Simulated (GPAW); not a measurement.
# Collinear magnetic orders of 1 ML Cr on Pd(111), hcp site, 2 substrate layers with GPAW, part 2 of 2

A self-consistent run ends on one state, which hangs on the start. Several orders of 1 ML Cr on Pd(111), hcp site, 2 substrate layers are started in GPAW and their energies compared.

GPAW 26.7.0; revPBE; plane waves with GPAW's PAW setups, scalar-relativistic.

So far. Step 2 (Start 1: ferro +): After 30 cycles the largest moment stands at 2.83 μB.

### 3. Start 2: antiferro q=(0,1/2,0) +-

Another pattern of signs weighs the neighbour shells otherwise.

The cell is doubled to 6 atoms to hold this order. Its mesh is chosen so that both cells sample the same points.

order2.py reads:

```python
import json
import numpy as np
from ase import Atoms
from ase.parallel import paropen, parprint
from gpaw import GPAW

atoms = Atoms(['Pd', 'Pd', 'Pd', 'Pd', 'Cr', 'Cr'],
    cell=[[2.752767, 0.0, 0.0],
         [-2.752766, 4.767932, 0.0],
         [0.0, 0.0, 18.376113]],
    scaled_positions=[[0.0, 0.0, 0.380929],
         [0.0, 0.5, 0.380929],
         [0.666667, 0.1666665, 0.503242],
         [0.666667, 0.6666665, 0.503242],
         [0.0, 0.0, 0.619071],
         [0.0, 0.5, 0.619071]],
    pbc=True,
    magmoms=[0.0, 0.0, 0.0, 0.0, 2.5, -2.5])
atoms.calc = GPAW(mode={'name': 'pw', 'ecut': 550},
    xc='revPBE',
    kpts={'size': (12, 6, 1), 'gamma': True},
    occupations={'name': 'fermi-dirac', 'width': 0.05},
    convergence={'density': 1e-05, 'energy': 1e-05},
    maxiter=200,
    symmetry={'tolerance': 1e-4},
    txt='order2.txt')
e = atoms.get_potential_energy(force_consistent=True)
res = {'free_energy': e, 'energy_sigma0': atoms.get_potential_energy(), 'fermi_energy': atoms.calc.get_fermi_level()}
res['moments'] = atoms.get_magnetic_moments().tolist()
res['total'] = atoms.get_magnetic_moment()
parprint('site moments (muB):', np.round(res['moments'], 3))
parprint(f"total moment: {res['total']:.3f} muB")
parprint(f'free energy: {e:.6f} eV')
atoms.calc.write('order2.gpw')
with paropen('results.json', 'w') as f:
    json.dump(res, f)
```

Command:

```console
OMP_NUM_THREADS=1 mpirun -n 2 gpaw python order2.py > order2.log
```

Numbers of over 12 decimals in the logs are rounded to 6 here.

The log of the run:

```text
site moments (muB): [ 0.008 -0.008 -0.017  0.017  3.12  -3.12 ]
total moment: 0.000 muB
free energy: -28.755827 eV

--- order2.txt ---
Input parameters:
  mode=PW(ecut=550),
  convergence={'density': 1e-05, 'energy': 1e-05},
  kpts=MonkhorstPack(size=(12, 6, 1), gamma=True),
  maxiter=200,
  occupations=Occupations(name='fermi-dirac', width=0.05),
  symmetry=Symmetry(tolerance=0.0001),
  xc=XC(name='revPBE')

Diagonalizing LCAO Hamiltonian
Converting LCAO to pw mode

        Cr
           Cr
            Pd
               Pd

        Pd
           Pd

Atoms  # Å, Bohr magnetons
|   | symbol |         x |        y |         z |    initial magnetic moments |
|---|--------|-----------|----------|-----------|-----------------------------|
| 0 |     Pd |  0.000000 | 0.000000 |  6.999994 | ( 0.0000,  0.0000,  0.0000) |
| 1 |     Pd | -1.376383 | 2.383966 |  6.999994 | ( 0.0000,  0.0000,  0.0000) |
| 2 |     Pd |  1.376385 | 0.794655 |  9.247632 | ( 0.0000,  0.0000,  0.0000) |
| 3 |     Pd |  0.000002 | 3.178621 |  9.247632 | ( 0.0000,  0.0000,  0.0000) |
| 4 |     Cr |  0.000000 | 0.000000 | 11.376119 | ( 0.0000,  0.0000,  2.5000) |
| 5 |     Cr | -1.376383 | 2.383966 | 11.376119 | ( 0.0000,  0.0000, -2.5000) |

Unit cell  # Å
| periodic |         x |        y |         z |   lengths |     angles |
|----------|-----------|----------|-----------|-----------|------------|
|      yes |  2.752767 | 0.000000 |  0.000000 |  2.752767 |  90.000000 |
|      yes | -2.752766 | 4.767932 |  0.000000 |  5.505533 |  90.000000 |
|      yes |  0.000000 | 0.000000 | 18.376113 | 18.376113 | 119.999993 |

Number of symmetries: 1

BZ-sampling:
  Number of BZ points: 72
  Number of IBZ points: 38

  Monkhorst-Pack size: [12, 6, 1]
  Monkhorst-Pack shift: [0.041667, 0.083333, 0.0]

Plane wave coefficients: 7108
Cutoff: 550.0 eV

Spin-components: 2 (collinear spins)
Bands:           50
Projectors:      36
Spin-degeneracy: 1
Datatype:        complex128

Parallelization:
  kpt:    2
  domain: 1
  band:   1

Density:
  Valence electrons: 76.0
  Components: 2
  Grid points: [ 15  30 100]
  Charge: 0.0  # |e|

Potential:
  Grid points: [ 15  30 100]

[... setups left out ...]
Reference energy: -606105.999253  # eV

eigensolver:
  PPCG
  Converge bands: occupied
  niter=2

density mixing:
  MSR1-Mixer
  Pratt-step length: 0.05
  Maximum mixing coefficient: 0.75
  Old densities: 10
  SVD Regularization: 0.005
  Good broyden scale: 1.0
  Trust region scale: 1.0
  Backstep threshold: 4.0
  History deletion threshold: 6.0
  Fourier metric: weight=20.0, sigma=0.015

occupation numbers:
  Fermi-Dirac:
    width: 0.0500  # eV

poisson solver:
  ecut: 4400.0  # eV

xc functional:
  name: revPBE with 2 nearest neighbor stencil

convergence criteria:
- Maximum integral of absolute [dens]ity change: 1e-05 electrons / valence electron
- Maximum [total energy] change in last 3 cyles: 1e-05 eV / valence electron
- Maximum integral of absolute [eigenst]ate change: 4e-08 eV^2 / valence electron
maximum number of iterations: 200

SCF iterations
|iter     |      energy | eigst |  dens |  magmom |
|---------|-------------|-------|-------|---------|
|iter:   1|       0s |  -93.104588 | +0.58 |       |  +0.0000|
|iter:   2|      36s | -113.842041 | +1.20 | -0.38 |  +0.0000|
|iter:   3|      73s |  -43.558312 | -0.10 | -0.52 |  -0.0000|
|iter:   4|     109s |  -61.938832 | +0.39 | -0.78 |  -0.0000|
|iter:   5|     145s |  -59.260108 | +0.47 | -0.45 |  -0.0000|
|iter:   6|     182s |  -30.254026 | -0.06 | -0.67 |  -0.0000|
|iter:   7|     219s |  -31.475625 | -0.93 | -0.99 |  -0.0000|
|iter:   8|     255s |  -29.808084 | -1.66 | -1.12 |  -0.0000|
|iter:   9|     291s |  -28.739027 | -1.16 | -1.21 |  +0.0000|
|iter:  10|     327s |  -28.488100 | -1.94 | -1.28 |  +0.0000|
[... 11 iterations left out ...]
|iter:  22|     761s |  -28.729984 | -4.39 | -2.66 |  +0.0004|
|iter:  23|     797s |  -28.730005 | -4.72 | -3.18 |  +0.0000|
|iter:  24|     833s |  -28.730090c| -5.23 | -3.48 |  -0.0000|
|iter:  25|     870s |  -28.730059c| -5.62 | -3.80 |  +0.0000|
|iter:  26|     906s |  -28.730057c| -6.00 | -3.99 |  -0.0000|
|iter:  27|     942s |  -28.730062c| -6.38 | -4.16 |  +0.0000|
|iter:  28|     979s |  -28.730064c| -6.87 | -4.29 |  -0.0000|
|iter:  29|    1015s |  -28.730062c| -7.21 | -4.66 |  +0.0000|
|iter:  30|    1051s |  -28.730060c| -7.55c| -4.69 |  +0.0000|
|iter:  31|    1068s |  -28.730062c| -7.77c| -5.16c|  +0.0000|

Converged in 31 steps
Energy contributions relative to reference atoms: (reference = -606105.999253)

Energy contributions:
  Kinetic:         -20.997398
  Coulomb:          -3.655156
  Zero:             -0.368306
  External:          0.000000
  Xc:               -3.683436
  Entropy:          -0.051531
  Spinorbit:         0.000000
  ----------------------------
  Free energy:     -28.755827
  Extrapolated:    -28.730062

dipole moment: (-9.191873, -28.726145, 0.059309)  # |e|*Ang

Total magnetic moment: (0.000000, 0.000000, 0.000001)

Local magnetic moments
|        x |        y |         z |
|----------|----------|-----------|
| 0.000000 | 0.000000 |  0.008015 |  # Pd   0
| 0.000000 | 0.000000 | -0.008015 |  # Pd   1
| 0.000000 | 0.000000 | -0.016615 |  # Pd   2
| 0.000000 | 0.000000 |  0.016613 |  # Pd   3
| 0.000000 | 0.000000 |  3.119569 |  # Cr   4
| 0.000000 | 0.000000 | -3.119565 |  # Cr   5

Fermi level: 0.336
Eigenvalues  # (at kpt = [-0.000, 0.000, 0.000])
| band index |      eig [eV] | occ [0-1] |      eig [eV] | occ [0-1] |
|------------|---------------|-----------|---------------|-----------|
|          0 |       -49.870 |     1.000 |       -49.870 |     1.000 |
|        ... |               |           |               |           |
|         30 |        -0.587 |     1.000 |        -0.587 |     1.000 |
|         31 |        -0.406 |     1.000 |        -0.406 |     1.000 |
|         32 |        -0.186 |     1.000 |        -0.186 |     1.000 |
|         33 |        -0.151 |     1.000 |        -0.151 |     1.000 |
|         34 |        -0.019 |     0.999 |        -0.019 |     0.999 |
|         35 |         0.037 |     0.998 |         0.037 |     0.998 |
|         36 |         0.128 |     0.985 |         0.128 |     0.985 |
|         37 |         0.233 |     0.887 |         0.233 |     0.887 |
|         38 |         0.514 |     0.028 |         0.514 |     0.028 |
|         39 |         0.711 |     0.001 |         0.711 |     0.001 |
|         40 |         1.310 |     0.000 |         1.310 |     0.000 |
|         41 |         1.549 |     0.000 |         1.549 |     0.000 |
|         42 |         1.830 |     0.000 |         1.830 |     0.000 |
|         43 |         2.479 |     0.000 |         2.479 |     0.000 |
|         44 |         2.753 |     0.000 |         2.753 |     0.000 |
|         45 |         3.334 |     0.000 |         3.334 |     0.000 |
|        ... |               |           |               |           |
|         49 |         4.863 |     0.000 |         4.863 |     0.000 |

No gap
No difference between direct/indirect transitions
```

Wall time 19 min (2 MPI ranks of Arm Neoverse N1, shared host); peak memory 1.1 GiB; 37 min of CPU time.

Spin moment in the augmentation sphere by atom:

| atom | spin moment in the augmentation sphere (μB) |
| --- | --- |
| Pd1 | 0.01 |
| Pd2 | -0.01 |
| Pd3 | -0.02 |
| Pd4 | 0.02 |
| Cr5 | 3.12 |
| Cr6 | -3.12 |

This step gave:

```yaml
magnetization: 0 μB
final_state: antiferromagnetic
```

It lies 504 meV a seeded atom under the first start, and its largest moment is 3.12 μB against 2.83 μB.

### 4. Start 3: no spin polarisation

This run holds no moments, which gives a state to set the others against.

nospin.py reads:

```python
import json
import numpy as np
from ase import Atoms
from ase.parallel import paropen, parprint
from gpaw import GPAW

atoms = Atoms(['Pd', 'Pd', 'Cr'],
    cell=[[2.752767, 0.0, 0.0],
         [-1.376383, 2.383966, 0.0],
         [0.0, 0.0, 18.376113]],
    scaled_positions=[[0.0, 0.0, 0.380929],
         [0.666667, 0.333333, 0.503242],
         [0.0, 0.0, 0.619071]],
    pbc=True)
atoms.calc = GPAW(mode={'name': 'pw', 'ecut': 550},
    xc='revPBE',
    kpts={'size': (12, 12, 1), 'gamma': True},
    occupations={'name': 'fermi-dirac', 'width': 0.05},
    convergence={'density': 1e-05, 'energy': 1e-05},
    maxiter=200,
    symmetry={'tolerance': 1e-4},
    txt='nospin.txt')
e = atoms.get_potential_energy(force_consistent=True)
res = {'free_energy': e, 'energy_sigma0': atoms.get_potential_energy(), 'fermi_energy': atoms.calc.get_fermi_level()}
parprint(f'free energy: {e:.6f} eV')
atoms.calc.write('nospin.gpw')
with paropen('results.json', 'w') as f:
    json.dump(res, f)
```

Command:

```console
OMP_NUM_THREADS=1 mpirun -n 2 gpaw python nospin.py > nospin.log
```

The log of the run:

```text
free energy: -13.712418 eV

--- nospin.txt ---
Input parameters:
  mode=PW(ecut=550),
  convergence={'density': 1e-05, 'energy': 1e-05},
  kpts=MonkhorstPack(size=(12, 12, 1), gamma=True),
  maxiter=200,
  occupations=Occupations(name='fermi-dirac', width=0.05),
  symmetry=Symmetry(tolerance=0.0001),
  xc=XC(name='revPBE')

Diagonalizing LCAO Hamiltonian
Converting LCAO to pw mode

       Cr

           Pd

       Pd

[...]
|          0 |       -50.287 |     2.000 |
|        ... |               |           |
|         12 |        -2.201 |     2.000 |
|         13 |        -2.201 |     2.000 |
|         14 |        -1.426 |     2.000 |
|         15 |        -1.426 |     2.000 |
[...]
|         23 |         1.227 |     0.000 |
|         24 |         1.485 |     0.000 |
|         25 |         4.863 |     0.000 |
|         26 |         5.523 |     0.000 |

No gap
No difference between direct/indirect transitions

[key lines of the parts left out:]
Free energy:     -13.712418
Converged in 19 steps
dipole moment: (-4.637455, -14.465315, 0.011363)  # |e|*Ang
Fermi level: 0.272
```

Wall time 47 s (2 MPI ranks); peak memory 0.43 GiB.

Numbers from this step:

| Item | Value |
| --- | --- |
| final state | non-magnetic (no spin polarisation) |

It lies 161 meV a seeded atom over the first start.

### 5. Energies of the orders

These are free energies at a smearing of 0.05 eV, so its entropy term is in the differences. They are divided by the number of seeded atoms, so that cells of unlike size compare. Wavevectors q in the names are fractions of the reciprocal vectors of the first run's cell.

Orders:

| start | final state | typed order kept | energy over the lowest (meV a seeded atom) | largest site moment (μB) | net moment (μB a primitive cell) | mesh matched | CPU time (s) |
| --- | --- | --- | --- | --- | --- | --- | --- |
| ferro + | ferromagnetic | yes | 504.1 | 2.833 | 3.391 | yes | 279.4 |
| antiferro q=(0,1/2,0) +- | antiferromagnetic | yes | 0 | 3.12 | 0 | yes | 2239 |
| no spin polarisation | non-magnetic | - | 665.5 | 0 | 0 | yes | 94.44 |

### 6. What came out

```json
{
  "lowest state found": "antiferromagnetic (typed antiferro q=(0,1/2,0) +-)",
  "largest site moment": "3.12 μB",
  "next state": "ferromagnetic, 504 meV a seeded atom higher",
  "energy gained by spin polarisation": "665 meV a seeded atom"
}
```

The lowest state found is antiferromagnetic, reached from the start antiferro q=(0,1/2,0) +-, with moments up to 3.12 μB. The next state costs 504 meV a seeded atom. This is the lowest of 3 finished starts, no proof of the ground state.

[Logs and program files are shortened in this print: banners, set-up blocks, solver, clock and traceback lines can be left out without a mark of their own.]

[Logs are printed without paths, hosts, clocks, repeated set-up lines and the standing remarks that a program may print on its own settings, such as how far it seeks lower states.]

[Hosts, paths, dates, database ids (printed as entryN), source tags and the programs' standing remarks are cut or masked in the printed files.]

[Where a cell is said to come from a database of computed structures, the database is the Materials Project.]
